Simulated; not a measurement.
Entries from a set of simulations; values are calculated unless marked as measured.

## Work function of Cu(110): what the settings cost and change

The cell holds 7 atoms: 7 Cu. Its edges and angles: a = 3.610 Å, b = 2.553 Å, c = 25.658 Å, α = 90.0°, β = 90.0°, γ = 90.0°. Vacuum lies along c.

```xyz
7
Lattice="3.6100 0.0000 0.0000 0.0000 2.5527 0.0000 0.0000 0.0000 25.6580" Properties=species:S:1:pos:R:3
Cu    0.0000    0.0000    9.0000
Cu    1.8050    1.2763   10.2763
Cu    0.0000    0.0000   11.5527
Cu    1.8050    1.2763   12.8290
Cu    0.0000    0.0000   14.1053
Cu    1.8050    1.2763   15.3816
Cu    0.0000    0.0000   16.6580
```

* method: plane-wave DFT, PBE, built-in PAW
* program: unnamed code
* settings of one run: metal Cu, face 110, setting cutoff 200 eV
* cost: 13 runs, 36 min in all on 2 threads of Arm Neoverse N1, shared host (the runs of this entry)
* notes: The program’s warnings: cutoff below recommended, model core unresolved on the dense grid and vacuum density over bound. Against the finest mesh, 16 points along a, the coarser ones are off by -0.08 (2), +0.06 (4) and -0.00 (7) eV. The program marks the value as in doubt in “cutoff 200 eV”. The ladder’s slabs use the tabulated experimental lattice constant (two decimals; a low-temperature value for the alkali metals).
* work function, cutoff 200 eV: 4.884 eV
* work function, cutoff 420 eV: 4.317 eV
* work function, cutoff 600 eV: 4.316 eV
* work function, mesh 2x3: 4.242 eV

The run at the highest cutoff gives 4.32 eV, and the settings tried spread the value from 4.24 to 4.88 eV. Against 600 eV, a cutoff of 200 eV is off by +0.567 eV.

[Logs are printed without paths, hosts, clocks, repeated set-up lines and the standing remarks that a program may print on its own settings, such as how far it seeks lower states.]

[Hosts, paths, dates, database ids (printed as entryN), source tags and the programs' standing remarks are cut or masked in the printed files.]

[Maps of the electrostatic potential energy from the program leave out the sawtooth potential of an applied field or a dipole correction, so their vacuum need not be flat; planar profiles and work functions include it.]
